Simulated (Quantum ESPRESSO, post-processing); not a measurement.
# Al2O3(0001), one Al layer on each face: a series in the number of units, part 6 of 13

Aim: how the results for Al2O3(0001), one Al layer on each face change with the number of units.

Quantum ESPRESSO 7.5; plane-wave DFT, PBE, GBRV ultrasoft pseudopotentials.

So far. Step 4 (Relaxation with pw.x, 2 units): The relaxation lowers the energy by 457 meV an atom. Step 8 (Potential by pp.x, 2 units): The slope in the vacuum is 0.100 eV/Å for an applied 0.10 V/Å, as it should be.

**11. Electrostatic potential, 2 units**

Contents of m0.r1.pot.in:

```
&inputpp
  prefix = 'm0.r1'
  outdir = './out'
  filplot = 'm0.r1.pot.dat'
  plot_num = 11
/
```

On the command line:

```bash
$ OMP_NUM_THREADS=1 mpirun -n 8 pp.x -in m0.r1.pot.in > m0.r1.pot.out
```

What it wrote:

```text
[banner, memory and clock lines left out]
Program POST-PROC v.7.5 starts
[citation notice left out]

[...]
./out/m0.r1.save/

[...]
negative rho (up, down):  9.528E-04 0.000E+00

     Adding external electric field

     Computed dipole along edir(3) :
        Dipole                0.1157 Ry au,          0.2940 Debye
        Dipole field          0.0005 Ry au,

        E field amplitude [Ha a.u.]:  1.9447E-03
        Potential amp.        0.1016 Ry
        Total length         36.1233 bohr

     Calling punch_plot, plot_num =  11

     Adding external electric field

     Computed dipole along edir(3) :
        Dipole                0.1157 Ry au,          0.2940 Debye
        Dipole field          0.0005 Ry au,

        E field amplitude [Ha a.u.]:  1.9447E-03
        Potential amp.        0.1016 Ry
        Total length         36.1233 bohr

     Writing data to file  m0.r1.pot.dat
     Message from routine chdens:
     namelist plot not found or invalid, exiting
```

Elapsed: 1.2 s, on 8 MPI ranks of Arm Neoverse N1, shared host; peak memory 0.13 GiB; 8.5 s of CPU time.

Numbers from this step:

```
upper vacuum line continued to the top atoms, over the valence top    : 5.436 eV
slope of the potential below                                          : 0.10000 eV/Å
lower vacuum line continued to the bottom atoms, over the valence top : 5.709 eV
```

Electrostatic potential energy of an electron, with the sawtooth; zero at the highest filled level of the SCF mesh. The potential energy, planar mean by z:

z (Å), potential energy, planar mean (eV) and a bar from the least value:
```
      0.0        5.2 ############################
      0.5        4.9 ############################
      1.0        5.0 ############################
      1.5        5.0 ############################
      2.0        5.1 ############################
      2.5        5.1 ############################
      3.0        5.2 ############################
      3.5        5.2 ############################
      4.0        5.3 ############################
      4.5        5.3 ############################
      5.0        5.4 #############################
      5.5        5.4 #############################
      6.0        5.4 #############################
      6.5        5.5 #############################
      7.0        5.4 #############################
      7.5        5.0 ############################
      8.0        2.8 ########################
      8.5       -5.2 ##########
      9.0      -10.4 #
      9.5       -4.8 ###########
     10.0       -7.0 #######
     10.5       -4.7 ###########
     11.0      -11.0 
     11.5       -3.0 ##############
     12.0        3.3 #########################
     12.5        5.1 ############################
     13.0        5.5 #############################
     13.5        5.6 #############################
     14.0        5.7 #############################
     14.5        5.7 #############################
     15.0        5.8 #############################
     15.5        5.9 #############################
     16.0        5.9 #############################
     16.5        6.0 ##############################
     17.0        6.0 ##############################
     17.5        6.1 ##############################
     18.0        6.1 ##############################
     18.5        6.2 ##############################
     19.0        6.2 ##############################
     19.5        5.9 ##############################
```

The slope in the vacuum is 0.100 eV/Å for an applied 0.10 V/Å, as it should be.

**12. Response between 0 and 0.1 V/A, ions free, 2 units**

The response with the ions free follows from the relaxed dipole.

This step gave:

| Property | Result |
| --- | --- |
| change of slope in the vacuum | 0.1000 eV/Å |
| polarisability a cell | 8.814 Å³ |
| sheet polarisability 4πα/A | 5.517 Å |

Table of change of the potential energy, second field less first by z:

| z (Å) | change of the potential energy, second field less first (eV) |
| --- | --- |
| 0.0 | -0.360 |
| 0.5 | -0.670 |
| 1.0 | -0.620 |
| 1.5 | -0.570 |
| 2.0 | -0.520 |
| 2.5 | -0.470 |
| 3.0 | -0.420 |
| 3.5 | -0.370 |
| 4.0 | -0.320 |
| 4.5 | -0.270 |
| 5.0 | -0.220 |
| 5.5 | -0.170 |
| 6.0 | -0.120 |
| 6.5 | -0.0707 |
| 7.0 | -0.0224 |
| 7.5 | 0.0244 |
| 8.0 | 0.0608 |
| 8.5 | -0.0424 |
| 9.0 | -0.0366 |
| 9.5 | -0.0331 |
| 10.0 | 0.00527 |
| 10.5 | 0.0273 |
| 11.0 | 0.0534 |
| 11.5 | 0.0177 |
| 12.0 | -0.0592 |
| 12.5 | -0.0162 |
| 13.0 | 0.0310 |
| 13.5 | 0.0797 |
| 14.0 | 0.129 |
| 14.5 | 0.179 |
| 15.0 | 0.229 |
| 15.5 | 0.279 |
| 16.0 | 0.329 |
| 16.5 | 0.379 |
| 17.0 | 0.429 |
| 17.5 | 0.479 |
| 18.0 | 0.529 |
| 18.5 | 0.579 |
| 19.0 | 0.629 |
| 19.5 | 0.344 |

**13. Relaxation with pw.x, 3 units**

System of this step: Al2O3(0001), one Al layer on each face, 3 units. The cell holds 15 atoms: 6 Al and 9 O. Cell: a = 4.815 Å, b = 4.815 Å, c = 22.102 Å, α = 90.0°, β = 90.0°, γ = 120.0°. It derives from Al2O3. Vacuum lies along c.

Contents of m1.relax.in:

```
&control
  prefix = 'm1.relax'
  outdir = './out'
  pseudo_dir = './pseudo'
  nstep = 90
  forc_conv_thr = 6e-05
  calculation = 'relax'
  etot_conv_thr = 1e-07
/
&system
  ibrav = 0
  nat = 15
  ntyp = 2
  ecutwfc = 40
  ecutrho = 200
  occupations = 'fixed'
/
&electrons
  conv_thr = 1e-10
  mixing_beta = 0.4
  electron_maxstep = 120
/
&ions
/
ATOMIC_SPECIES
  Al  26.9815  al_pbe_v1.uspp.F.UPF
  O   15.9990  o_pbe_v1.2.uspp.F.UPF
CELL_PARAMETERS angstrom
  4.81477010500000 0.00000000000000 0.00000000000000
  -2.40738505250000 4.16971322504447 0.00000000000000
  0.00000000000000 0.00000000000000 22.10193302875239
ATOMIC_POSITIONS crystal
  Al  0.333333333300 0.666666666700 0.362479942776
  O   0.360666666700 0.333333333300 0.400922148974
  O   0.666666666700 0.027333333300 0.400922148974
  O   0.972666666700 0.639333333300 0.400922148974
  Al  0.000000000000 0.000000000000 0.439364355172
  Al  0.666666666700 0.333333333300 0.461557793802
  O   0.306000000000 0.000000000000 0.500000000000
  O   0.000000000000 0.306000000000 0.500000000000
  O   0.694000000000 0.694000000000 0.500000000000
  Al  0.333333333300 0.666666666700 0.538442206198
  Al  0.000000000000 0.000000000000 0.560635644828
  O   0.027333333300 0.666666666700 0.599077851026
  O   0.333333333300 0.360666666700 0.599077851026
  O   0.639333333300 0.972666666700 0.599077851026
  Al  0.666666666700 0.333333333300 0.637520057224
K_POINTS automatic
  6 6 1 0 0 0
```

On the command line:

```bash
$ OMP_NUM_THREADS=1 mpirun -n 8 pw.x -nk 2 -in m1.relax.in > m1.relax.out
```

What it wrote:

```text
[banner, memory and clock lines left out]
Program PWSCF v.7.5 starts
[...]
Message from routine setup:
[...]
number of electrons       =        72.00
     number of Kohn-Sham states=           36
     kinetic-energy cutoff     =      40.0000  Ry
     charge density cutoff     =     200.0000  Ry
[...]
number of k points=     7
[...]
Dense  grid:   143175 G-vectors     FFT dimensions: (  45,  45, 192)
[...]
negative rho (up, down):  3.969E-04 0.000E+00
     Starting wfcs are   60 randomized atomic wfcs
[...]
negative rho (up, down):  4.448E-04 0.000E+00
[...]
estimated scf accuracy    <       5.11114123 Ry
[...]
negative rho (up, down):  5.682E-04 0.000E+00
[...]
estimated scf accuracy    <       0.26691369 Ry
[...]
negative rho (up, down):  6.279E-04 0.000E+00
[...]
estimated scf accuracy    <       0.23832025 Ry
[...]
negative rho (up, down):  6.698E-04 0.000E+00
[...]
estimated scf accuracy    <       0.12773945 Ry
[...]
negative rho (up, down):  7.611E-04 0.000E+00
[...]
estimated scf accuracy    <       0.10738230 Ry
[...]
negative rho (up, down):  8.042E-04 0.000E+00
[...]
estimated scf accuracy    <       0.00088244 Ry
[...]
negative rho (up, down):  8.247E-04 0.000E+00
[...]
estimated scf accuracy    <       0.00354524 Ry
[...]
negative rho (up, down):  8.331E-04 0.000E+00
[...]
estimated scf accuracy    <       0.00015953 Ry
[...]
negative rho (up, down):  8.410E-04 0.000E+00
[...]
estimated scf accuracy    <       0.00002227 Ry
[...]
negative rho (up, down):  8.453E-04 0.000E+00
[...]
estimated scf accuracy    <       0.00003407 Ry
[...]
negative rho (up, down):  8.478E-04 0.000E+00
[...]
estimated scf accuracy    <       0.00000781 Ry
[...]
negative rho (up, down):  8.487E-04 0.000E+00
[...]
estimated scf accuracy    <       0.00000085 Ry
[...]
negative rho (up, down):  8.492E-04 0.000E+00
[...]
estimated scf accuracy    <       0.00000029 Ry
[...]
negative rho (up, down):  8.496E-04 0.000E+00
[...]
estimated scf accuracy    <       0.00000001 Ry
[...]
negative rho (up, down):  8.499E-04 0.000E+00
[...]
estimated scf accuracy    <       0.00000001 Ry
[...]
negative rho (up, down):  8.500E-04 0.000E+00
[...]
estimated scf accuracy    <          1.1E-09 Ry
[...]
negative rho (up, down):  8.501E-04 0.000E+00
[...]
estimated scf accuracy    <          9.8E-10 Ry
[...]
negative rho (up, down):  8.502E-04 0.000E+00
[...]
estimated scf accuracy    <          2.4E-10 Ry
[...]
negative rho (up, down):  8.503E-04 0.000E+00
[...]
highest occupied level (ev):    -0.0030
!    total energy              =    -332.26728704 Ry
     estimated scf accuracy    <          3.6E-13 Ry
[...]
one-electron contribution =   -3228.57581432 Ry
     hartree contribution      =    1646.03399969 Ry
     xc contribution           =     -92.44106967 Ry
     ewald contribution        =    1342.71559727 Ry
     convergence has been achieved in  19 iterations
     negative rho (up, down):  8.503E-04 0.000E+00
[...]
Total force =     0.442075     Total SCF correction =     0.000000
[...]
negative rho (up, down):  1.742E-03 0.000E+00
[...]
negative rho (up, down):  1.112E-03 0.000E+00
[...]
estimated scf accuracy    <       0.02149030 Ry
[...]
negative rho (up, down):  9.535E-04 0.000E+00
[...]
estimated scf accuracy    <       0.00226106 Ry
[...]
negative rho (up, down):  9.104E-04 0.000E+00
[...]
estimated scf accuracy    <       0.00039260 Ry
[...]
negative rho (up, down):  9.041E-04 0.000E+00
[...]
estimated scf accuracy    <       0.00005879 Ry
[...]
negative rho (up, down):  9.005E-04 0.000E+00
[...]
estimated scf accuracy    <       0.00001013 Ry
[...]
negative rho (up, down):  8.994E-04 0.000E+00
[...]
estimated scf accuracy    <       0.00000124 Ry
[...]
negative rho (up, down):  9.004E-04 0.000E+00
[...]
estimated scf accuracy    <       0.00000016 Ry
[...]
negative rho (up, down):  9.014E-04 0.000E+00
[...]
estimated scf accuracy    <       0.00000017 Ry
[...]
negative rho (up, down):  9.024E-04 0.000E+00
[...]
estimated scf accuracy    <          5.4E-09 Ry
[...]
negative rho (up, down):  9.030E-04 0.000E+00
[...]
estimated scf accuracy    <          7.5E-10 Ry
[...]
negative rho (up, down):  9.039E-04 0.000E+00
[...]
highest occupied level (ev):    -0.4181
!    total energy              =    -332.43007746 Ry
     estimated scf accuracy    <          8.5E-11 Ry
[...]
one-electron contribution =   -3225.48672828 Ry
     hartree contribution      =    1644.06054721 Ry
     xc contribution           =     -92.71550866 Ry
     ewald contribution        =    1341.71161228 Ry
     convergence has been achieved in  11 iterations
     negative rho (up, down):  9.039E-04 0.000E+00
[...]
Total force =     0.291621     Total SCF correction =     0.000015
[...]
negative rho (up, down):  3.549E-03 0.000E+00
[...]
negative rho (up, down):  1.566E-03 0.000E+00
[...]
estimated scf accuracy    <       0.01692987 Ry
[...]
negative rho (up, down):  1.208E-03 0.000E+00
[...]
estimated scf accuracy    <       0.00192803 Ry
[...]
negative rho (up, down):  9.983E-04 0.000E+00
[...]
estimated scf accuracy    <       0.00045625 Ry
[...]
negative rho (up, down):  9.680E-04 0.000E+00
[...]
estimated scf accuracy    <       0.00007186 Ry
[...]
negative rho (up, down):  9.575E-04 0.000E+00
[...]
estimated scf accuracy    <       0.00001053 Ry
[...]
negative rho (up, down):  9.549E-04 0.000E+00
[...]
estimated scf accuracy    <       0.00000097 Ry
[...]
negative rho (up, down):  9.550E-04 0.000E+00
[...]
estimated scf accuracy    <       0.00000054 Ry
[...]
negative rho (up, down):  9.555E-04 0.000E+00
[...]
estimated scf accuracy    <       0.00000028 Ry
[...]
negative rho (up, down):  9.561E-04 0.000E+00
[...]
estimated scf accuracy    <          2.6E-09 Ry
[...]
negative rho (up, down):  9.564E-04 0.000E+00
[...]
estimated scf accuracy    <          5.9E-09 Ry
[...]
negative rho (up, down):  9.566E-04 0.000E+00
[...]
estimated scf accuracy    <          9.3E-10 Ry
[...]
negative rho (up, down):  9.568E-04 0.000E+00
[...]
estimated scf accuracy    <          7.5E-10 Ry
[...]
negative rho (up, down):  9.568E-04 0.000E+00
[...]
estimated scf accuracy    <          1.1E-10 Ry
[...]
estimated scf accuracy    <       0.00256747 Ry
[...]
negative rho (up, down):  1.172E-03 0.000E+00
[...]
estimated scf accuracy    <       0.00038803 Ry
[...]
negative rho (up, down):  1.135E-03 0.000E+00
[...]
estimated scf accuracy    <       0.00004909 Ry
[...]
negative rho (up, down):  1.121E-03 0.000E+00
[...]
estimated scf accuracy    <       0.00000480 Ry
[...]
negative rho (up, down):  1.115E-03 0.000E+00
[...]
estimated scf accuracy    <       0.00000055 Ry
[...]
negative rho (up, down):  1.114E-03 0.000E+00
[...]
estimated scf accuracy    <       0.00000007 Ry
[...]
negative rho (up, down):  1.114E-03 0.000E+00
[...]
estimated scf accuracy    <       0.00000001 Ry
[...]
negative rho (up, down):  1.114E-03 0.000E+00
[...]
estimated scf accuracy    <          1.8E-09 Ry
[...]
negative rho (up, down):  1.114E-03 0.000E+00
[...]
estimated scf accuracy    <          1.2E-10 Ry
[...]
negative rho (up, down):  1.115E-03 0.000E+00
[...]
highest occupied level (ev):    -2.5298
!    total energy              =    -332.63465419 Ry
     estimated scf accuracy    <          1.9E-11 Ry
[...]
one-electron contribution =   -3289.18344702 Ry
     hartree contribution      =    1671.05182738 Ry
     xc contribution           =     -93.31204828 Ry
     ewald contribution        =    1378.80901373 Ry
     convergence has been achieved in  10 iterations
     negative rho (up, down):  1.115E-03 0.000E+00
[...]
Total force =     0.048910     Total SCF correction =     0.000019
[...]
negative rho (up, down):  1.291E-03 0.000E+00
[...]
negative rho (up, down):  1.194E-03 0.000E+00
[...]
estimated scf accuracy    <       0.00279389 Ry
[...]
negative rho (up, down):  1.150E-03 0.000E+00
[...]
estimated scf accuracy    <       0.00027693 Ry
[...]
negative rho (up, down):  1.135E-03 0.000E+00
[...]
estimated scf accuracy    <       0.00004325 Ry
[...]
negative rho (up, down):  1.124E-03 0.000E+00
[...]
estimated scf accuracy    <       0.00000354 Ry
[...]
negative rho (up, down):  1.118E-03 0.000E+00
[...]
estimated scf accuracy    <       0.00000053 Ry
[...]
negative rho (up, down):  1.116E-03 0.000E+00
[...]
estimated scf accuracy    <       0.00000008 Ry
[...]
negative rho (up, down):  1.115E-03 0.000E+00
[...]
estimated scf accuracy    <       0.00000001 Ry
[...]
negative rho (up, down):  1.115E-03 0.000E+00
[...]
estimated scf accuracy    <          3.7E-09 Ry
[...]
negative rho (up, down):  1.115E-03 0.000E+00
[...]
estimated scf accuracy    <          1.2E-09 Ry
[...]
negative rho (up, down):  1.116E-03 0.000E+00
[...]
highest occupied level (ev):    -2.5359
!    total energy              =    -332.63811848 Ry
     estimated scf accuracy    <          2.4E-11 Ry
[...]
one-electron contribution =   -3312.96525883 Ry
     hartree contribution      =    1682.91653991 Ry
     xc contribution           =     -93.39100640 Ry
     ewald contribution        =    1390.80160684 Ry
     convergence has been achieved in  10 iterations
     negative rho (up, down):  1.116E-03 0.000E+00
[...]
Total force =     0.040211     Total SCF correction =     0.000012
[...]
negative rho (up, down):  1.187E-03 0.000E+00
[...]
negative rho (up, down):  1.153E-03 0.000E+00
[...]
estimated scf accuracy    <       0.00120534 Ry
[...]
negative rho (up, down):  1.133E-03 0.000E+00
[...]
estimated scf accuracy    <       0.00014655 Ry
[...]
negative rho (up, down):  1.125E-03 0.000E+00
[...]
estimated scf accuracy    <       0.00001825 Ry
[...]
negative rho (up, down):  1.119E-03 0.000E+00
[...]
estimated scf accuracy    <       0.00000189 Ry
[...]
negative rho (up, down):  1.116E-03 0.000E+00
[...]
estimated scf accuracy    <       0.00000037 Ry
[...]
negative rho (up, down):  1.114E-03 0.000E+00
[...]
estimated scf accuracy    <       0.00000005 Ry
[...]
negative rho (up, down):  1.114E-03 0.000E+00
[...]
estimated scf accuracy    <          7.9E-09 Ry
[...]
negative rho (up, down):  1.114E-03 0.000E+00
[...]
estimated scf accuracy    <          3.1E-09 Ry
[...]
negative rho (up, down):  1.114E-03 0.000E+00
[...]
highest occupied level (ev):    -2.5517
!    total energy              =    -332.64007192 Ry
     estimated scf accuracy    <          6.8E-11 Ry
[...]
one-electron contribution =   -3330.81917887 Ry
     hartree contribution      =    1691.84191855 Ry
     xc contribution           =     -93.45653839 Ry
     ewald contribution        =    1399.79372680 Ry
     convergence has been achieved in   9 iterations
     negative rho (up, down):  1.114E-03 0.000E+00
[...]
Total force =     0.031081     Total SCF correction =     0.000024
[...]
negative rho (up, down):  1.214E-03 0.000E+00
[...]
negative rho (up, down):  1.163E-03 0.000E+00
[...]
estimated scf accuracy    <       0.00093902 Ry
[...]
negative rho (up, down):  1.132E-03 0.000E+00
[...]
estimated scf accuracy    <       0.00016072 Ry
[...]
negative rho (up, down):  1.120E-03 0.000E+00
[...]
estimated scf accuracy    <       0.00001731 Ry
[...]
negative rho (up, down):  1.114E-03 0.000E+00
[...]
estimated scf accuracy    <       0.00000309 Ry
[...]
negative rho (up, down):  1.111E-03 0.000E+00
[...]
estimated scf accuracy    <       0.00000046 Ry
[...]
negative rho (up, down):  1.109E-03 0.000E+00
[...]
estimated scf accuracy    <       0.00000007 Ry
[...]
negative rho (up, down):  1.109E-03 0.000E+00
[...]
estimated scf accuracy    <          5.3E-09 Ry
[...]
negative rho (up, down):  1.109E-03 0.000E+00
[...]
estimated scf accuracy    <          5.1E-10 Ry
[...]
negative rho (up, down):  1.110E-03 0.000E+00
[...]
highest occupied level (ev):    -2.6172
!    total energy              =    -332.64137223 Ry
     estimated scf accuracy    <          6.3E-11 Ry
[...]
one-electron contribution =   -3347.85421162 Ry
     hartree contribution      =    1700.28113918 Ry
     xc contribution           =     -93.51795140 Ry
     ewald contribution        =    1408.44965161 Ry
     convergence has been achieved in   9 iterations
     negative rho (up, down):  1.110E-03 0.000E+00
[...]
Total force =     0.017182     Total SCF correction =     0.000036
[...]
negative rho (up, down):  1.160E-03 0.000E+00
[...]
negative rho (up, down):  1.136E-03 0.000E+00
[...]
estimated scf accuracy    <       0.00013875 Ry
[...]
negative rho (up, down):  1.120E-03 0.000E+00
[...]
estimated scf accuracy    <       0.00003559 Ry
[...]
negative rho (up, down):  1.111E-03 0.000E+00
[...]
estimated scf accuracy    <       0.00000507 Ry
[...]
negative rho (up, down):  1.106E-03 0.000E+00
[...]
estimated scf accuracy    <       0.00000090 Ry
[...]
negative rho (up, down):  1.106E-03 0.000E+00
[...]
estimated scf accuracy    <       0.00000036 Ry
[...]
negative rho (up, down):  1.105E-03 0.000E+00
[...]
estimated scf accuracy    <       0.00000035 Ry
[...]
negative rho (up, down):  1.105E-03 0.000E+00
[...]
estimated scf accuracy    <       0.00000008 Ry
[...]
negative rho (up, down):  1.105E-03 0.000E+00
[...]
estimated scf accuracy    <          2.6E-09 Ry
[...]
negative rho (up, down):  1.105E-03 0.000E+00
[...]
estimated scf accuracy    <          2.5E-10 Ry
[...]
negative rho (up, down):  1.105E-03 0.000E+00
[...]
highest occupied level (ev):    -2.6721
!    total energy              =    -332.64168662 Ry
     estimated scf accuracy    <          1.7E-11 Ry
[...]
one-electron contribution =   -3353.00624978 Ry
     hartree contribution      =    1702.76651204 Ry
     xc contribution           =     -93.53375823 Ry
     ewald contribution        =    1411.13180936 Ry
     convergence has been achieved in  10 iterations
     negative rho (up, down):  1.105E-03 0.000E+00
[...]
```

It took 7.6 min on 8 MPI ranks; peak memory 0.86 GiB.

Relaxation path:

| step | energy less that of the first step (eV) | largest force (eV/Å) |
| --- | --- | --- |
| 1 | 0.0000 | 6.6088 |
| 2 | -2.2149 | 4.7181 |
| 3 | -3.5150 | 2.4525 |
| 4 | -4.3364 | 1.2339 |
| 5 | -4.8029 | 0.7148 |
| 6 | -4.9257 | 0.6274 |
| 7 | -4.9983 | 0.5054 |
| 8 | -5.0454 | 0.3599 |
| 9 | -5.0720 | 0.3595 |
| 10 | -5.0897 | 0.2025 |
| 11 | -5.0940 | 0.0823 |
| 12 | -5.0951 | 0.0471 |
| 13 | -5.0955 | 0.0352 |
| 14 | -5.0958 | 0.0183 |
| 15 | -5.0958 | 0.0073 |
| 16 | -5.0958 | 0.0033 |
| 17 | -5.0958 | 0.0020 |
| 18 | -5.0958 | 0.0010 |
| 19 | -5.0958 | 0.0003 |

The atoms that moved most (Å):

| atom | dx | dy | dz | length |
| --- | --- | --- | --- | --- |
| Al1 | 0.000 | 0.000 | 0.853 | 0.853 |
| Al15 | 0.000 | 0.000 | -0.853 | 0.853 |
| Al10 | 0.000 | 0.000 | 0.219 | 0.219 |
| Al6 | 0.000 | 0.000 | -0.219 | 0.219 |
| O4 | -0.035 | 0.079 | 0.016 | 0.088 |
| O13 | -0.035 | -0.079 | -0.016 | 0.088 |
| O12 | -0.051 | 0.070 | -0.016 | 0.088 |
| O2 | -0.051 | -0.070 | 0.016 | 0.088 |

The relaxation lowers the energy by 340 meV an atom.

This step gave:

```
free energy                    : -4525.8226 eV
valence top, on the run's zero : -2.726 eV
```

(Continued in part 7 of 13.)

[Logs are printed without paths, hosts, clocks, repeated set-up lines and the standing remarks that a program may print on its own settings, such as how far it seeks lower states.]

[Hosts, paths, dates, database ids (printed as entryN), source tags and the programs' standing remarks are cut or masked in the printed files.]

[Maps of the electrostatic potential energy from the unnamed code leave out the sawtooth potential of an applied field or a dipole correction, so their vacuum need not be flat; planar profiles and work functions include it.]
